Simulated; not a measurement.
## Scatterers in a linear Cu chain

Wanted: T(E), conductance and thermopower of the chain with each of a few defects.

Calculated with an electronic-structure code; DFT RPBE, plane waves, PAW; relaxation of a chain's period, in the first sound run; inputs show where later runs differ.

### Step 1. The starting structure

The cell holds 1 atom: 1 Cu. Cell: a = 7.500 Å, b = 7.500 Å, c = 2.455 Å, α = 90.0°, β = 90.0°, γ = 90.0°. Vacuum lies along a and b. The structure's axis is c.

As a file:

```cif
data_structure
_symmetry_space_group_name_H-M 'P 1'
_symmetry_Int_Tables_number 1
_cell_length_a 7.5000
_cell_length_b 7.5000
_cell_length_c 2.4552
_cell_angle_alpha 90.000
_cell_angle_beta 90.000
_cell_angle_gamma 90.000
_cell_volume 138.10
loop_
_atom_site_label
_atom_site_type_symbol
_atom_site_fract_x
_atom_site_fract_y
_atom_site_fract_z
_atom_site_occupancy
Cu1 Cu 0.50000 0.50000 0.00000 1
```

### Step 2. Relaxing the period

Band widths follow the bond lengths, so the chain is relaxed first. The atoms and the third cell vector are free; the box across stays fixed as vacuum. Moments are seeded so that a magnetic state can form if it lies lower. A Fermi-Dirac smearing is set since the result may be a metal. The pressure printed is a third of the stress's trace over the whole box, vacuum included; only the stress along the axis is relaxed.

Input file input.yaml:

```yaml
crystal:
  lattice:
    - [7.5, 0.0, 0.0]
    - [0.0, 7.5, 0.0]
    - [0.0, 0.0, 2.4552]
  atoms:
    - { symbol: Cu, position: [0.5, 0.5, 0.0], spin: 0.5 }
magnetization:
  spin_polarized: true
kpoints:
  mp_grid: { grid: [1, 1, 33] }
scf:
  occupations: { method: fermi_dirac, width: 0.05 }
hamiltonian:
  xc: rpbe
relax:
  cell: { fix: [a, b, alpha, beta, gamma] }
  max_steps: 60
```

Run with:

```console
$ dft run input.yaml --threads 4 --pin off --max-ram 8192MiB --backend cpu --events-out ev --progress --plain --runs-dir out
```

Numbers of over 12 decimals in the logs are rounded to 6 here.

What it wrote:

```text
Engine: dft, x86_64-unknown-linux-gnu
Pseudopotentials: kind: paw
Pseudopotential: Cu, paw, valence charge 19, recommended cutoff 420 eV (normal), Cu.paw
Functional definition: RPBE
  parameter kappa = 0.804
  parameter beta = 0.066725
  exchange = rpbe_x(kappa = kappa, mu = beta*pi^2/3)
  correlation = pbe_c(beta = beta)
Crystal: 1 atoms, lattice volume = 138.105 Å³
Basis set: ecut = 420 eV, 2681 PW (Γ), exchange–correlation on 108×108×36 points (8 copies of the dense FFT grid, shifted against one another)
Bands: 14, of which v1, the nominal top of the filled ones, is band 10 counted from 1 (9 counted from 0)
Symmetry: 16 space group operations
Space group: P4/mmm (ITA 123), of the structure as read, at distance tolerance 5.2e-5 Å
Magnetic group: BNS 123.339 (UNI 999), of the structure as read, at distance tolerance 5.2e-5 Å
k-points: 17 of 33
Non-local potential: Cu, projectors of the file, l = 0: 3, l = 1: 2, l = 2: 3, l = 3: 1
PAW form: soft (Blöchl's): semilocal exchange-correlation on the pseudo side does not see the compensation charge
PAW frozen core: Cu, regenerated for the run's functional, and the local potential with it (the file was generated under x = pbe(κ = 0.804, μ = 0.219515), c = pbe(β = 0.066725))
PAW one-centre angular grid: Cu, 590 points (default); XC on 64 Gauss nodes
Initial density: superposition of atomic densities (neutral atoms: chi_scale 0, normalization atom)
Starting moments: Σ|m| = 0.5 μB on 1 of 1 site
Initial wavefunctions: pseudopotential atomic-orbital guess
Functional: x = rpbe, c = pbe(β = 0.066725)
SCF iter   1: F=—  HF=-6628.742016 eV  |F-HF|=—  |Δ(HF+E_count)|=         —  Δρ=2.64e-2 (↑2.64e-2 ↓1.34e-2)  dr2=1.32e0  dr2_m=7.68e-2  M=0.274 μB ∫|m|=0.304 μB  β_m=0.30  ethr=3.10e-3  ⟨swp⟩=4.9  Hψ=2675  notcnv=0
preconditioner: auto → LDOS  [metal: Δε(μ)=0.056 eV  Ē_g=5.966 eV  σ=0.050 eV  W_gap=0.26  n_scr=20 (ndim 8)  ℏωp=10.5 eV  f_vac=0.741  D(μ)=2.52/eV (n_scr^D=12)]
spin=Collinear: LDOS preconditioning applied to the charge; magnetization (m = ρ↑ − ρ↓) channel mixes plain (no charge-response kernel on spin).
SCF iter   2: F=—  HF=-6628.609246 eV  |F-HF|=—  |Δ(HF+E_count)|=   1.33e-1  Δρ=1.53e-2 (↑1.53e-2 ↓8.01e-3)  dr2=8.63e-2  dr2_m=1.62e-1  M=0.147 μB ∫|m|=0.166 μB  β_m=0.30  ethr=3.10e-3  ⟨swp⟩=2.7  Hψ=1063  notcnv=0  defer=7
preconditioner: auto → Resta (q_TF=auto, 1.960 Å⁻¹)  ε∞=3.7  [insulator: Δε(μ)=0.221 eV  Ē_g=6.415 eV  σ=0.050 eV  W_gap=0.52  n_scr=20 (ndim 8)  ℏωp=10.5 eV  f_vac=0.746  D(μ)=2.14/eV (n_scr^D=8)  ε∞_Penn≈3.7  vacuum switching on, ρ_ref=3.0e-3 e/Å³]
spin=Collinear: Resta preconditioning applied to the charge; magnetization (m = ρ↑ − ρ↓) channel mixes plain (no charge-response kernel on spin).
SCF iter   3: F=—  HF=-6628.617001 eV  |F-HF|=—  |Δ(HF+E_count)|=   7.75e-3  Δρ=1.16e-2 (↑1.16e-2 ↓6.24e-3)  dr2=4.66e-2  dr2_m=9.68e-2  M=0.136 μB ∫|m|=0.148 μB  β_m=0.30  ethr=4.54e-4  ⟨swp⟩=1.1  Hψ=472  notcnv=0  defer=7
SCF iter   4: F=—  HF=-6628.626798 eV  |F-HF|=—  |Δ(HF+E_count)|=   9.80e-3  Δρ=9.22e-3 (↑7.41e-3 ↓9.22e-3)  dr2=3.27e-3  dr2_m=8.69e-2  M=0.090 μB ∫|m|=0.100 μB  β_m=0.30  ethr=2.46e-4  ⟨swp⟩=2.0  Hψ=642  notcnv=0  defer=7
SCF iter   5: F=—  HF=-6628.636967 eV  |F-HF|=—  |Δ(HF+E_count)|=   1.02e-2  Δρ=7.45e-3 (↑5.61e-3 ↓7.45e-3)  dr2=2.84e-3  dr2_m=5.38e-2  M=0.074 μB ∫|m|=0.085 μB  β_m=0.30  ethr=1.72e-5  ⟨swp⟩=2.2  Hψ=800  notcnv=0  defer=7
SCF iter   6: F=—  HF=-6628.640038 eV  |F-HF|=—  |Δ(HF+E_count)|=   3.07e-3  Δρ=5.46e-3 (↑4.40e-3 ↓5.46e-3)  dr2=1.12e-3  dr2_m=3.07e-2  M=0.067 μB ∫|m|=0.077 μB  β_m=0.30  ethr=1.50e-5  ⟨swp⟩=2.0  Hψ=737  notcnv=0  defer=7
SCF iter   7: F=—  HF=-6628.641454 eV  |F-HF|=—  |Δ(HF+E_count)|=   1.42e-3  Δρ=3.64e-3 (↑3.64e-3 ↓3.56e-3)  dr2=6.76e-6  dr2_m=1.64e-2  M=0.065 μB ∫|m|=0.074 μB  β_m=0.30  ethr=5.87e-6  ⟨swp⟩=2.0  Hψ=746  notcnv=0  defer=7
Mixer restart at iter 7: flushing history
spin-set hold released at iteration 7 (site moments contracting): the magnetisation degrees of freedom join the quasi-Newton model from the next iteration; the mixer history was flushed
SCF iter   8: F=—  HF=-6628.642379 eV  |F-HF|=—  |Δ(HF+E_count)|=   9.25e-4  Δρ=3.25e-3 (↑2.70e-3 ↓3.25e-3)  dr2=2.85e-4  dr2_m=1.12e-2  M=0.056 μB ∫|m|=0.064 μB  β_m=0.51  ethr=3.56e-8  ⟨swp⟩=2.1  Hψ=853  notcnv=0  defer=7
SCF iter   9: F=—  HF=-6628.649892 eV  |F-HF|=—  |Δ(HF+E_count)|=   7.51e-3  Δρ=3.85e-3 (↑3.60e-3 ↓3.85e-3)  dr2=4.68e-2  dr2_m=3.20e-5  M=0.053 μB ∫|m|=0.056 μB  β_m=0.24  ethr=3.56e-8  ⟨swp⟩=4.1  Hψ=1404  notcnv=0  defer=7  recentre
SCF iter  10: F=—  HF=-6628.643787 eV  |F-HF|=—  |Δ(HF+E_count)|=   6.11e-3  Δρ=1.23e-3 (↑1.23e-3 ↓1.17e-3)  dr2=4.72e-6  dr2_m=1.82e-3  M=0.039 μB ∫|m|=0.045 μB  β_m=0.59  ethr=3.56e-8  ⟨swp⟩=4.1  Hψ=1434  notcnv=0  defer=7
SCF iter  11: F=—  HF=-6628.644192 eV  |F-HF|=—  |Δ(HF+E_count)|=   4.05e-4  Δρ=3.84e-4 (↑3.84e-4 ↓3.03e-4)  dr2=5.10e-6  dr2_m=1.49e-4  M=0.019 μB ∫|m|=0.022 μB  β_m=0.79  ethr=2.48e-8  ⟨swp⟩=2.8  Hψ=1048  notcnv=0  defer=7
SCF iter  12: F=—  HF=-6628.644285 eV  |F-HF|=—  |Δ(HF+E_count)|=   9.23e-5  Δρ=2.19e-4 (↑2.19e-4 ↓6.36e-5)  dr2=6.53e-5  dr2_m=8.97e-6  M=0.007 μB ∫|m|=0.008 μB  β_m=0.90  ethr=2.48e-8  ⟨swp⟩=2.2  Hψ=904  notcnv=0  defer=7
SCF iter  13: F=—  HF=-6628.644273 eV  |F-HF|=—  |Δ(HF+E_count)|=   1.18e-5  Δρ=1.00e-5 (↑8.95e-6 ↓1.00e-5)  dr2=1.79e-7  dr2_m=5.53e-8  M=-0.000 μB ∫|m|=0.000 μB  β_m=0.95  ethr=2.48e-8  ⟨swp⟩=2.1  Hψ=913  notcnv=0  defer=7
SCF iter  14: F=—  HF=-6628.644273 eV  |F-HF|=—  |Δ(HF+E_count)|=   5.70e-8  Δρ=1.85e-5 (↑2.65e-6 ↓1.85e-5)  dr2=2.29e-7  dr2_m=1.39e-7  M=0.001 μB ∫|m|=0.001 μB  β_m=0.95  ethr=5.26e-10  ⟨swp⟩=4.0  Hψ=1391  notcnv=0
SCF iter  15: F=—  HF=-6628.644273 eV  |F-HF|=—  |Δ(HF+E_count)|=   4.52e-8  Δρ=4.88e-6 (↑2.91e-6 ↓4.88e-6)  dr2=3.50e-9  dr2_m=1.91e-8  M=0.000 μB ∫|m|=0.000 μB  β_m=0.96  ethr=5.26e-10  ⟨swp⟩=2.0  Hψ=1489  notcnv=0
SCF iter  16: F=—  HF=-6628.644273 eV  |F-HF|=—  |Δ(HF+E_count)|=   9.96e-9  Δρ=2.47e-6 (↑2.47e-6 ↓6.54e-7)  dr2=3.04e-9  dr2_m=3.03e-9  M=0.000 μB ∫|m|=0.000 μB  β_m=0.98  ethr=1.84e-11  ⟨swp⟩=3.0  Hψ=1181  notcnv=0
SCF iter  17: F=—  HF=-6628.644273 eV  |F-HF|=—  |Δ(HF+E_count)|=   1.21e-9  Δρ=3.79e-7 (↑3.79e-7 ↓7.99e-8)  dr2=9.18e-11  dr2_m=6.36e-11  M=0.000 μB ∫|m|=0.000 μB  β_m=0.99  ethr=1.60e-11  ⟨swp⟩=2.6  Hψ=1034  notcnv=0
SCF iter  18: F=-6628.644273 eV  HF=-6628.644273 eV  |F-HF|=7.19e-11  |Δ(HF+E_count)|=  1.09e-11  Δρ=1.51e-8 (↑1.51e-8 ↓1.14e-8)  dr2=7.97e-14  dr2_m=2.13e-13  M=0.000 μB ∫|m|=0.000 μB  ethr=1.00e-12  ⟨swp⟩=2.1  Hψ=850  notcnv=0
[...]
iter 10 did not close the SCF: its close was put off for a magnetic moment that had not settled (scf_convergence_deferred on its scf_iter line)
SCF iter  10: F=-6628.668651 eV  HF=-6628.668651 eV  |F-HF|=1.48e-9  |Δ(HF+E_count)|=   1.89e-8  Δρ=6.77e-7 (↑2.50e-7 ↓6.77e-7)  dr2=6.77e-10  dr2_m=8.41e-11  M=0.000 μB ∫|m|=0.000 μB  β_m=0.98  ethr=1.81e-10  ⟨swp⟩=2.3  Hψ=1521  notcnv=0
SCF iter  11: F=-6628.668651 eV  HF=-6628.668651 eV  |F-HF|=1.02e-10  |Δ(HF+E_count)|=  7.03e-10  Δρ=7.84e-8 (↑6.10e-8 ↓7.84e-8)  dr2=1.24e-11  dr2_m=2.35e-12  M=-0.000 μB ∫|m|=0.000 μB  ethr=3.56e-12  ⟨swp⟩=1.3  Hψ=1255  notcnv=0
the starting moments were not kept: the SCF closed with an absolute magnetisation of 6.4e-6 μB, where they sum to 0.5 μB in size (1 site). That is at most 0.1 of that sum. Measured as dr2_m measures the in/out step, that magnetisation stands 4.8e-11 eV from none, at or under the dr2_threshold of 1.0e-7 eV: it is no larger than a step whose dr2_m would equal this threshold.
SCF 3 converged in 11 iterations: F = -6628.668651 eV  dr2 = 1.24e-11
relax step   3: F+E_penalty+E_count = -6628.66865060 eV  Δ(F+E_penalty+E_count) = -1.122e-2 eV  max|allowed force component| = 0.000e0 eV/Å  Δτ_max = 0.0000 Å  P = +0.033 GPa  Ω = 130.631 Å³  energy of the carried Pulay correction = +8.120e-4 eV  fix = [a, b, alpha, beta, gamma]  reactions: a -0.118, b -0.118 GPa  (11 SCF iters, dr2 threshold 1.00e-7 eV, accepted)
[...]
relax step   4: F+E_penalty+E_count = -6628.66983297 eV  Δ(F+E_penalty+E_count) = -1.182e-3 eV  max|allowed force component| = 0.000e0 eV/Å  Δτ_max = 0.0000 Å  P = -0.074 GPa  Ω = 131.863 Å³  energy of the carried Pulay correction = +6.764e-4 eV  fix = [a, b, alpha, beta, gamma]  reactions: a -0.118, b -0.118 GPa  (10 SCF iters, dr2 threshold 1.00e-7 eV, accepted)
Basis set: ecut = 420 eV, 2551 PW (Γ), exchange–correlation on 108×108×32 points (8 copies of the dense FFT grid, shifted against one another)
Initial wavefunctions: pseudopotential atomic-orbital guess (no wavefunctions were taken with the density)
iter 1 solved again at ethr=1.68e-7 eV; its pass at ethr=3.10e-3 eV (dr2=3.20e-5 eV) is discarded
SCF iter   1: F=—  HF=-6628.669055 eV  |F-HF|=—  |Δ(HF+E_count)|=         —  Δρ=3.60e-5 (↑3.60e-5 ↓3.60e-5)  dr2=1.16e-6  dr2_m=5.95e-13  M=0.000 μB ∫|m|=0.000 μB  β_m=0.30  ethr=1.68e-7  ⟨swp⟩=3.1  Hψ=4018  notcnv=0
preconditioner: auto → Resta (q_TF=auto, 1.975 Å⁻¹)  ε∞=3.5  [insulator: Δε(μ)=0.152 eV  Ē_g=6.717 eV  σ=0.050 eV  W_gap=0.63  n_scr=20 (ndim 8)  ℏωp=10.7 eV  f_vac=0.754  D(μ)=1.52/eV (n_scr^D=8)  ε∞_Penn≈3.5  vacuum switching on, ρ_ref=3.3e-3 e/Å³]
spin=Collinear: Resta preconditioning applied to the charge; magnetization (m = ρ↑ − ρ↓) channel mixes plain (no charge-response kernel on spin).
SCF iter   2: F=—  HF=-6628.669057 eV  |F-HF|=—  |Δ(HF+E_count)|=   2.00e-6  Δρ=5.04e-5 (↑5.04e-5 ↓5.04e-5)  dr2=7.09e-6  dr2_m=4.02e-13  M=0.000 μB ∫|m|=0.000 μB  β_m=0.30  ethr=6.09e-9  ⟨swp⟩=2.0  Hψ=760  notcnv=0
SCF iter   3: F=—  HF=-6628.669058 eV  |F-HF|=—  |Δ(HF+E_count)|=   6.76e-7  Δρ=1.89e-5 (↑1.89e-5 ↓1.89e-5)  dr2=2.49e-7  dr2_m=2.96e-13  M=0.000 μB ∫|m|=0.000 μB  β_m=0.22  ethr=6.09e-9  ⟨swp⟩=2.0  Hψ=664  notcnv=0
SCF iter   4: F=—  HF=-6628.669058 eV  |F-HF|=—  |Δ(HF+E_count)|=   6.07e-7  Δρ=9.00e-6 (↑9.00e-6 ↓9.00e-6)  dr2=6.06e-8  dr2_m=1.52e-13  M=0.000 μB ∫|m|=0.000 μB  β_m=0.68  ethr=1.31e-9  ⟨swp⟩=2.9  Hψ=809  notcnv=0
SCF iter   5: F=—  HF=-6628.669058 eV  |F-HF|=—  |Δ(HF+E_count)|=   2.02e-7  Δρ=2.83e-6 (↑2.81e-6 ↓2.83e-6)  dr2=2.39e-8  dr2_m=8.96e-14  M=0.000 μB ∫|m|=0.000 μB  β_m=0.84  ethr=3.19e-10  ⟨swp⟩=2.0  Hψ=770  notcnv=0
SCF iter   6: F=—  HF=-6628.669058 eV  |F-HF|=—  |Δ(HF+E_count)|=   4.68e-9  Δρ=2.69e-7 (↑2.69e-7 ↓2.58e-7)  dr2=1.45e-10  dr2_m=6.90e-14  M=0.000 μB ∫|m|=0.000 μB  β_m=0.87  ethr=1.26e-10  ⟨swp⟩=2.5  Hψ=648  notcnv=0
SCF iter   7: F=—  HF=-6628.669058 eV  |F-HF|=—  |Δ(HF+E_count)|=   6.14e-8  Δρ=7.57e-8 (↑7.57e-8 ↓6.41e-8)  dr2=1.29e-11  dr2_m=5.04e-14  M=0.000 μB ∫|m|=0.000 μB  β_m=0.94  ethr=1.00e-12  ⟨swp⟩=2.1  Hψ=602  notcnv=0
SCF iter   8: F=-6628.669058 eV  HF=-6628.669058 eV  |F-HF|=0.00e0  |Δ(HF+E_count)|=  3.64e-12  Δρ=1.36e-8 (↑3.81e-9 ↓1.36e-8)  dr2=3.21e-13  dr2_m=3.54e-14  M=0.000 μB ∫|m|=0.000 μB  ethr=1.00e-12  ⟨swp⟩=4.1  Hψ=1557  notcnv=0
the starting moments were not kept: the SCF closed with an absolute magnetisation of 5.8e-7 μB, where they sum to 0.5 μB in size (1 site). That is at most 0.1 of that sum. Measured as dr2_m measures the in/out step, that magnetisation stands 9.0e-13 eV from none, at or under the dr2_threshold of 1.0e-11 eV: it is no larger than a step whose dr2_m would equal this threshold.
SCF 5 converged in 8 iterations: F = -6628.669058 eV  dr2 = 3.21e-13
relax step   5: F+E_penalty+E_count = -6628.66905829 eV  Δ(F+E_penalty+E_count) = +7.747e-4 eV  max|allowed force component| = 0.000e0 eV/Å  Δτ_max = 0.0000 Å  P = -0.072 GPa  Ω = 131.863 Å³  fix = [a, b, alpha, beta, gamma]  reactions: a -0.116, b -0.116 GPa  stress off target by 1.63e-2 GPa on what of the cell is left free  SCF on the basis re-selected at this cell (its energy is not comparable with the rows above)  (8 SCF iters)
basis re-selected at this cell: Δ(F+E_penalty+E_count) = +7.747e-4 eV, ΔP = +0.002 GPa vs the last step (what re-selecting the basis moved, of the pressure what is left beyond the Pulay correction that the steps carried, after the strain that the cell walked since its last selection, with what the two solves' SCF thresholds leave and, on support functions, any second-order correction that the steps lacked; it is no measure of the basis error at this ecutwfc). The dense FFT grid was sized anew with the basis: this SCF ran on 54×54×16 points, the steps before it on 54×54×18, so part of this shift can come from that change (see relax.cell in the input reference). [rest of the remark cut]
SCF converged after 8 iterations
Magnetization: 0.0000 μB (9.5000 up, 9.5000 down)
Absolute magnetization: 0.0000 μB (∫|ρ↑−ρ↓|, with the PAW one-centre terms)
Spin contamination: 0.0000 ħ² per cell (⟨S²⟩ above its minimum at these occupations)
Per-site moments (μB) at R_I (Å): [(5.550480348079924e-7, 0.966999)]
Free energy (F): -6628.669058 eV
Harris-Foulkes:  -6628.669058 eV  (|F-HF|=0.00e0)
Internal energy: -6628.654876 eV  (E = F + TS)
E sigma→0 (E₀):  -6628.661967 eV
Entropy (-TS):   -0.014182 eV (-14.182 meV/atom)
Fermi energy:    -3.149002 eV
--- Per-component energies (eV) ---
  E_band       = -699.327956
  E_kinetic    = 299.794886
  E_local      = -9142.248436  (includes V_loc(G=0)·N_el)
  E_nonlocal   = 401.722350
  E_hartree    = 4162.087917
  E_xc         = -86.040357
  E_vxc        = -110.226611  (∫ρ·V_xc dr)
  E_paw        = -1679.577576  (= ΣΔE_a)
  E_vpaw       = -472.546207  (= ΣTr[D̂ρ^β])
  E_aug_tail   = 0.000293  (compensation charges beyond the density's cutoff)
  E_ewald      = -584.351691
  E_core_change = -0.042261  (= ΣΔE_core)
  E_smearing   = -0.014182  (= −TS)
  E_closure    = -0.000000  (closes the sum)
  Σ components = -6628.669058   (vs F -6628.669058, Δ=0.00e0)
--- Forces (eV/Å), atoms counted from 1 ---
  atom   1  Cu     0.00000000    -0.00000000     0.00000000
  max |Σ_I F_I| component: 2.27e-28 eV/Å
--- Stress (GPa, compression-positive) ---
       -0.116002       0.000000       0.000000
        0.000000      -0.116002       0.000000
        0.000000       0.000000       0.016279
  P = ⅓ Tr σ = -0.0719 GPa (-0.719 kbar)
--- Relaxed structure (4 steps of the walk, 4 accepted, 1 SCFs on fresh bases) ---
  F+E_penalty+E_count = -6628.66905829 eV   max|allowed force component| = 0.000e0 eV/Å   (the final SCF, on the basis selected at the relaxed cell)
  cell:  # Å, volume = 131.8634 Å³
    - [7.5, 0.0, 0.0]
    - [0.0, 7.5, 0.0]
    - [0.0, 0.0, 2.344239]
  atoms:
    - { symbol: Cu, position: [0.5, 0.5, 0.0] }
```

Run time: 6.6 s. Hardware: 4 threads of Intel Xeon Platinum 8488C (Sapphire Rapids), shared host; peak memory 0.47 GiB; 20 s of CPU time.

The steps of the relaxation:

```csv
step,energy less that of the first step (eV),largest force component (eV/Å),pressure (GPa),volume (Å³)
1,0.0000,0.0000,-0.47,138.10
2,-0.0132,0.0000,-0.37,136.09
3,-0.0244,0.0000,0.03,130.63
4,-0.0256,0.0000,-0.07,131.86
5*,-0.0248,0.0000,-0.07,131.86
```

Relaxation steps marked * repeat the geometry before them on a plane-wave basis chosen anew for their cell, so energy and pressure can jump there.

```csv
cell as run,before,after,change
c (Å),2.455,2.344,-4.5 %
```

The relaxed structure:

```cif
data_structure
_symmetry_space_group_name_H-M 'P 1'
_symmetry_Int_Tables_number 1
_cell_length_a 7.5000
_cell_length_b 7.5000
_cell_length_c 2.3442
_cell_angle_alpha 90.000
_cell_angle_beta 90.000
_cell_angle_gamma 90.000
_cell_volume 131.86
loop_
_atom_site_label
_atom_site_type_symbol
_atom_site_fract_x
_atom_site_fract_y
_atom_site_fract_z
_atom_site_occupancy
Cu1 Cu 0.50000 0.50000 0.00000 1
```

Numbers from this step:

```
energy at zero smearing    : -6628.6620 eV
cell length along the wire : 2.344 Å
```

The cell's length comes to 2.344 Å with no moment.

(Part 1 of 6 ends here.)

[Logs are printed without paths, hosts, clocks, repeated set-up lines and the standing remarks that a program may print on its own settings, such as how far it seeks lower states.]

[Hosts, paths, dates, database ids (printed as entryN), source tags and the programs' standing remarks are cut or masked in the printed files.]
